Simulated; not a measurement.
**From PBEsol to G0W0: Ge3H (hydrogen-terminated (111) film, 6 layers)**

Wanted: the fundamental gap of Ge3H (hydrogen-terminated (111) film, 6 layers) with a many-body correction, and what it costs.

Method: PBEsol, then G0W0 on it, plane waves, PAW.

Report form: the programs' logs are mostly left out.

## 1. The starting structure

The cell holds 8 atoms: 6 Ge and 2 H. Its edges and angles: a = 4.001 Å, b = 4.001 Å, c = 48.100 Å, α = 90.0°, β = 90.0°, γ = 120.0°. It derives from Ge. Vacuum lies along c.

The start is a generated structure, not a measured one. The Coulomb interaction is cut off across the vacuum.

## 2. Relaxing the structure

A relaxation at this level of theory: leftover forces would pass straight into the levels.

This step: DFT, PBEsol, plane waves, PAW; PAW set soft_1.

input.yaml

```yaml
crystal:
  lattice:
    - [4.000810168, 0.0, 0.0]
    - [-2.000405084, 3.4648032412, 0.0]
    - [0.0, 0.0, 48.1]
  atoms:
    - { symbol: Ge, position: [0.333333333, 0.666666667, 0.4235971143] }
    - { symbol: Ge, position: [0.0, 0.0, 0.4405755333] }
    - { symbol: Ge, position: [0.0, 0.0, 0.4915107901] }
    - { symbol: Ge, position: [0.666666667, 0.333333333, 0.5084892099] }
    - { symbol: Ge, position: [0.666666667, 0.333333333, 0.5594244667] }
    - { symbol: Ge, position: [0.333333333, 0.666666667, 0.5764028857] }
    - { symbol: H, position: [0.333333333, 0.666666667, 0.3913725824] }
    - { symbol: H, position: [0.333333333, 0.666666667, 0.6086274176] }
  periodic: [true, true, false]
kpoints:
  mp_grid: { grid: [6, 6, 1] }
hamiltonian:
  xc: pbesol
  pseudopotentials: { kind: paw, paw: { folder: soft_1 }, xc_functional: pbe }
scf:
  occupations: { method: fermi_dirac, width: 0.02 }
relax:
  f_tol: 0.02
  max_steps: 100
```

Run with:

```console
$ dft run input.yaml --threads 3 --pin off --max-ram 92160MiB --backend cuda --events-out ev --progress --plain --runs-dir out --devices 1 --max-vram 13GiB
```

It took 13 s on 1 × NVIDIA H100 80GB HBM3 (shared by 6 runs) with 3 threads of AMD EPYC 7R13 (Zen 3), shared host; peak memory 1 GiB.

Step by step:

```
step  energy less that of the first step (eV)  largest force component (eV/Å)
   1                                   0.0000                          0.2688
   2                                  -0.0068                          0.1008
   3                                  -0.0091                          0.0073
   4                                  -0.0091                          0.0073
```

Forces are held to the 12 operations that the run works with; a distortion that breaks them can't arise in this run.

The atoms that moved most (Å):

```
atom     dx     dy      dz  length
 Ge1  0.000  0.000   0.042   0.042
 Ge6  0.000  0.000  -0.042   0.042
  H7  0.000  0.000   0.039   0.039
  H8  0.000  0.000  -0.039   0.039
 Ge5  0.000  0.000  -0.007   0.007
 Ge2  0.000  0.000   0.007   0.007
```

## 3. The PBEsol band structure

The cheap functional maps the bands first; the places of the edges decide which points the dearer methods must see.

The cell differs from the one that the last finished run ended in (c 48.100 → 43.900 Å).

input.yaml

```yaml
crystal:
  lattice:
    - [4.000810168, 0.0, 0.0]
    - [-2.000405084, 3.4648032412, 0.0]
    - [0.0, 0.0, 43.9]
  atoms:
    - { symbol: Ge, position: [0.3333333333, 0.6666666667, 0.4172375735] }
    - { symbol: Ge, position: [0.0, 0.0, 0.4350418714] }
    - { symbol: Ge, position: [0.0, 0.0, 0.4906877704] }
    - { symbol: Ge, position: [0.6666666667, 0.3333333333, 0.5093122296] }
    - { symbol: Ge, position: [0.6666666667, 0.3333333333, 0.5649581286] }
    - { symbol: Ge, position: [0.3333333333, 0.6666666667, 0.5827624265] }
    - { symbol: H, position: [0.3333333333, 0.6666666667, 0.3818705692] }
    - { symbol: H, position: [0.3333333333, 0.6666666667, 0.6181294308] }
  periodic: [true, true, false]
kpoints:
  mp_grid: { grid: [6, 6, 1] }
  band_path:
    path:
      - [0, 0, 0]
      - [0.5, 0, 0]
      - [0.3333333333333, 0.3333333333333, 0]
      - [0, 0, 0]
    npoints: 10
hamiltonian:
  xc: pbesol
  pseudopotentials: { kind: paw, paw: { folder: soft_1 }, xc_functional: pbe }
scf:
  occupations: { method: fermi_dirac, width: 0.02 }
  n_extra_bands: 6
output:
  eigenvalues: true
  forces: true
  stress: true
  write_density: true
  write_potential: true
  elf: true
  volumetric_format: npy
```

Elapsed: 14 s, on 1 × NVIDIA H100 80GB HBM3 (shared by 6 runs) with 3 threads; peak memory 1.1 GiB.

This step gave:

```yaml
filled_bands: 43
gap: 0.4783 eV
valence_top_at: Γ
conduction_bottom_at: Γ
least_direct_gap: 0.4783 eV
cell_height: 43.90 Å
thickness_between_outer_atoms: 10.37 Å
ionisation_potential_top_face: 4.400 eV
electron_affinity_top_face: 3.922 eV
```

The gap is direct, at Γ.

Electronic bands along the path, in eV, zero at the top of the highest nominally filled band:

| point | band 40 | band 41 | band 42 | band 43 | band 44 | band 45 | band 46 | band 47 |
| --- | --- | --- | --- | --- | --- | --- | --- | --- |
| Γ | -0.57 | -0.57 | 0.00 | 0.00 | 0.48 | 0.84 | 0.88 | 2.93 |
| halfway | -2.02 | -1.49 | -1.41 | -0.84 | 1.50 | 1.57 | 1.90 | 3.05 |
| M | -2.65 | -2.12 | -1.99 | -1.45 | 1.05 | 1.22 | 1.57 | 1.78 |
| halfway | -3.18 | -3.02 | -2.39 | -1.94 | 1.97 | 2.33 | 2.84 | 3.00 |
| K | -3.70 | -3.11 | -2.36 | -2.36 | 2.43 | 2.43 | 2.60 | 4.43 |
| halfway | -2.51 | -2.11 | -2.05 | -1.22 | 2.48 | 2.63 | 2.90 | 3.28 |
| Γ | -0.57 | -0.57 | 0.00 | 0.00 | 0.48 | 0.84 | 0.88 | 2.93 |

Electrostatic potential energy in the ca plane at fractional y = 0.667, with atoms of Ge and H within 0.2 Å of it. With pseudopotentials it is smooth inside the atoms' cores, unlike the true potential.

Ten even steps from '0' (-26 eV) to '9' (0 eV), each cell a mean:
```
87788988777788988778899999999999999999999999
87778988766678988778899999999999999999999999
87788988777788988778899999999999999999999999
77889998888889998877789999999999999999999999
35789999988999998864357999999999999999999999
00589999999999998610005778999999999999999999
10279999999999998400102204899999999999999999
10279999999999998400101204899999999999999999
00489999999999998610004668999999999999999999
24789999999999998753247899999999999999999999
77889998888889998877789999999999999999999999
```
Columns run along c (16.0 Å, from fractional 0.42 to 0.78 of the cell; values clipped at the 3rd and 97th percentile), rows up along a (4.0 Å). Atoms in or near the plane, at fractional coordinates: Ge at (0.58, 0.33), H at (0.62, 0.33).

Valence density in the ca plane at fractional y = 0.667, with atoms of Ge and H within 0.2 Å of it. It is the smooth field of the valence electrons, not physical close to the nuclei.

Ten steps, logarithmic in the rise over the least value, from '0' (0 e/Å³) to '9' (29 e/Å³), each cell a mean:
```
11100001111110000111000000000000000000000000
11100001122110000111000000000000000000000000
11100001111110000111000000000000000000000000
11100000111100000111100000000000000000000000
21100000000000000112211000000000000000000000
53100000000000000125532111000000000000000000
96210000000000000148962332000000000000000000
96210000000000000149962332000000000000000000
63100000000000000135632211000000000000000000
22100000000000000112211000000000000000000000
11100000011100000111100000000000000000000000
```
Columns run along c (16.0 Å, from fractional 0.42 to 0.78 of the cell), rows up along a (4.0 Å). Atoms in or near the plane, at fractional coordinates: Ge at (0.58, 0.33), H at (0.62, 0.33).

## 4. G0W0 on the 6×6×1 mesh

G0W0 replaces the xc potential by the self-energy, built once from these orbitals. Only a window of levels is corrected, while the sums run over the empty bands that the input names. This step takes PAW set soft_1 files.

This step: G0W0 on PBEsol, plane waves, PAW; PAW set soft_1.

input.yaml, the sections that differ from step 3:

```yaml
kpoints:
  mp_grid: { grid: [6, 6, 1] }
scf:
  occupations: { method: fixed }
  convergence: { dr2_threshold: 1.0e-10 }
gw:
  n_empty_bands: 897
  ecut_chi: 75.0
  qp_bands: [v2, c2]
  qp_kpoints: band_edges
  screening: { model: contour_deformation }
# crystal, hamiltonian: as in step 3
# output: removed
```

The job ended after 69 s (1 × NVIDIA H100 80GB HBM3 (shared by 6 runs) with 3 threads; peak memory 3.6 GiB).

Numbers from this step:

```
bands summed                                 : 940
plane waves in the screening matrix          : 871
q-points in the mesh                         : 36
G0W0 gap on the mesh                         : 1.154 eV
k of the valence top                         : 0, 0, 0
k of the conduction bottom                   : 0, 0, 0
starting gap on the mesh                     : 0.4783 eV
Z at the valence top                         : 0.7180
Z at the conduction bottom                   : 0.7235
least direct G0W0 gap on the computed points : 1.154 eV
```

The gap on the mesh goes from 0.48 eV to 1.15 eV, a correction of +0.68 eV. Between the two edge states, bare exchange in place of the xc potential would open the gap by 4.76 eV, and correlation takes back 4.08 eV.

Limits: finite bands, cutoff and mesh; coarse mesh for a sheet; no spin-orbit coupling. v1 is the top filled band, c1 the lowest empty one. Levels before and after the correction, in eV, zero at the valence-band top of each column:

```
           conduction bottom  valence top
Kohn-Sham               0.48         0.00
     G0W0               1.15         0.00
```

|  | level | occupation | energy (eV) |
| --- | --- | --- | --- |
| Kohn-Sham | Γ v2-v1 | 2 | 0.000 |
| Kohn-Sham | Γ c1 | 0 | 0.478 |
| Kohn-Sham | Γ c2 | 0 | 0.839 |
| G0W0 | Γ v2-v1 | 2 | 0.000 |
| G0W0 | Γ c1 | 0 | 1.154 |
| G0W0 | Γ c2 | 0 | 1.529 |

How the two edges are built up, in eV (the quasiparticle level is the starting level plus Σx plus Σc less Vxc):

| run | edge | start | Σx | Σc | Vxc | Z | QP |
| --- | --- | --- | --- | --- | --- | --- | --- |
| G0W0 | valence top | -4.40 | -15.30 | 0.73 | -14.31 | 0.72 | -4.66 |
| G0W0 | conduction bottom | -3.92 | -10.23 | -3.35 | -14.00 | 0.72 | -3.51 |

## 5. Spin-orbit coupling

The many-body steps leave out spin-orbit coupling, so its effect is taken from a two-component run, with twice the bands.

This step: DFT, PBEsol with spin-orbit coupling, plane waves, PAW; PAW set soft_1.

Changes to input.yaml since step 4:

```diff
@@ -17,13 +17,17 @@
   mp_grid: { grid: [6, 6, 1] }
+  band_path:
+    path: [[0.0, 0.0, 0.0], [0.5, 0.0, 0.0], [0.3333333333, 0.3333333333, 0.0]]
+    npoints: 1
 hamiltonian:
   xc: pbesol
-  pseudopotentials: { kind: paw, paw: { folder: soft_1 }, xc_functional: pbe }
+  pseudopotentials: { kind: paw_fr, paw: { folder: soft_1 }, xc_functional: pbe }
 scf:
-  occupations: { method: fixed }
-  convergence: { dr2_threshold: 1.0e-10 }
-gw:
-  n_empty_bands: 897
-  ecut_chi: 75.0
-  qp_bands: [v2, c2]
-  qp_kpoints: band_edges
-  screening: { model: contour_deformation }
+  occupations: { method: fermi_dirac, width: 0.02 }
+  n_extra_bands: 12
+magnetization:
+  noncollinear: true
+  spin_orbit: true
+output:
+  eigenvalues: true
+  forces: true
+  stress: true
```

Wall time 15 s (1 × NVIDIA H100 80GB HBM3 (shared by 6 runs) with 3 threads); peak memory 1.2 GiB.

Numbers from this step:

| Item | Value |
| --- | --- |
| gap | 0.3823 eV |
| valence top at | Γ |
| conduction bottom at | Γ |
| least direct gap | 0.3823 eV |
| cell height | 43.90 Å |
| thickness between outer atoms | 10.37 Å |
| ionisation potential (top face) | 4.302 eV |
| electron affinity (top face) | 3.920 eV |

The gap stands −0.10 eV against PBEsol.

With spin-orbit coupling the PBEsol gap goes from 0.478 eV to 0.382 eV, a change of −0.096 eV, read at the same corners and edge points and on the mesh. Added to the G0W0 gap, 1.154 eV, it gives 1.058 eV.

## 6. What came out

```yaml
pbesol_gap: 0.48 eV, direct
g0w0_gap_on_the_mesh: 1.15 eV, from k = Γ to k = Γ
with_the_spin_orbit_change: 1.06 eV
gw_settings: 6×6×1 mesh, 897 empty bands, screening to 75 eV, PAW set soft_1 files
known_limits: not at the basis limit; coarse mesh for a sheet
```

The correction moves the gap on the mesh from 0.48 eV to 1.15 eV (+0.68 eV): the valence edge shifts by −0.26 eV and the conduction edge by +0.41 eV on the run's own scale; in a sheet such absolute shifts are far from their band limit. Z is 0.72 and 0.72 at the edges, as usual for well-defined quasiparticles. The GW step took 69 s, about 4.8 times the 14 s of the PBEsol step. The run is at finite bands, cutoff and mesh; with a second rung (405 bands and 41 eV gave 1.07 eV, 940 bands and 75 eV 1.15 eV), a line in one over the bands estimates the limit at 1.22 eV on this mesh. In a film the band edges may be surface states, so its gap need not approach the bulk's. At these cutoffs the gaps of films stand short of the band limit, often by tenths of an eV, while the trend with thickness is less touched. The mesh in the plane is coarse for a sheet; gap and any exciton binding can still move on denser ones.

[Paths, hosts, dates, memory and timing lines, banners, echoed tables and standing remarks are left out of the program output.]

[Logs are printed without paths, hosts, clocks, repeated set-up lines and the standing remarks that a program may print on its own settings, such as how far it seeks lower states.]

[Runs of the session that timed out or met a known fault of the program may be left out.]

[Cells called generated may have been cut or substituted from an entry of the Crystallography Open Database or the Materials Project.]

[Hosts, paths, dates, database ids (printed as entryN), source tags and the programs' standing remarks are cut or masked in the printed files.]
